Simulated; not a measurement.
## 2H-TaSe2 armchair nanoribbon, bare edges (48 atoms): a reference run and its variants

The cell holds 48 atoms: 16 Ta and 32 Se. Its edges and angles: a = 23.764 Å, b = 15.145 Å, c = 13.340 Å, α = 90.0°, β = 90.0°, γ = 90.0°. It derives from TaSe2 (2H-TaSe2). 2H-TaSe2 (a = 3.43 Å), rectangular cell with x along the armchair direction; strip nominally 8 Å wide, 4 periods, 10 Å of vacuum; not relaxed, displaced by a Gaussian of 0.02 Å. Vacuum lies along b and c. The structure repeats along a.

Geometry: as in the input.

Reference run: Kohn-Sham DFT, PBE, PAW (set soft_2, large core), plane waves, cutoff 420 eV, Γ point, gaussian smearing of 0.025 eV.

* r.m.s. force component: 0.8901 eV/Å
* gap (highest filled to lowest empty level): 0.1869 eV
* SCF cycles: 14
* time: 2 min on 8 threads of Arm Neoverse V1, shared host

Q: Estimate how much each variant changes the results, and its time and memory.
- k-mesh 2×1×1
- support functions low
- accuracy high
- small-core PAW
- basis.ecutwfc = "18.4 Ry" and scf.mixing.preconditioner = "local_kerker"

Each row is set against the plane-wave reference (Kohn-Sham DFT, PBE, PAW (set soft_2, large core), plane waves; r.m.s. force component 0.890 eV/Å). Energies are set beside the reference only for runs with its functional, potentials and electron count. Times are for 8 threads of Arm Neoverse V1, shared host. The reference's time includes Bader charges and grids, which some other runs skip.

```
                                                                     run  Δ force, r.m.s. (meV/Å)  share of r.m.s. force (%)  Δ energy (meV/atom)  Δ gap (eV)  cycles     time  host memory (GiB)
                                                               reference                        -                          -                    -           -      14    2 min                4.0
                                                            k-mesh 2×1×1                      7.1                      0.798               -0.443     -0.0169      14     84 s                 11
                                                   support functions low                    0.254                     0.0285               -0.775      1.0e-4      17  1.7 min                5.3
                                                           accuracy high                    0.001                     1.0e-4                    0           0      14     36 s                4.5
                                                          small-core PAW                     3.47                      0.390                    -      6.0e-4      11     47 s                5.6
basis.ecutwfc = "18.4 Ry" and scf.mixing.preconditioner = "local_kerker"                     8.31                      0.934                  191      0.0028      18     15 s                2.0
```

Accuracy high had no effect here: forces stay within 0.002 meV/Å and the energy within 0.002 meV/atom. The change to small-core PAW moves the forces by 3.5 meV/Å r.m.s. (0.39 %). Among numerical settings that move the forces the force difference runs from 0.25 meV/Å (support functions low) to 8.3 meV/Å (basis.ecutwfc = "18.4 Ry" and scf.mixing.preconditioner = "local_kerker"). Differences between support functions and plane waves include what basis error the plane-wave run still has. The main run has no spin polarisation, so any moments at edges, vacancies or dangling bonds can't form in it.

[Logs are printed without paths, hosts, clocks, repeated set-up lines and the standing remarks that a program may print on its own settings, such as how far it seeks lower states.]

[Hosts, paths, dates, database ids (printed as entryN), source tags and the programs' standing remarks are cut or masked in the printed files.]
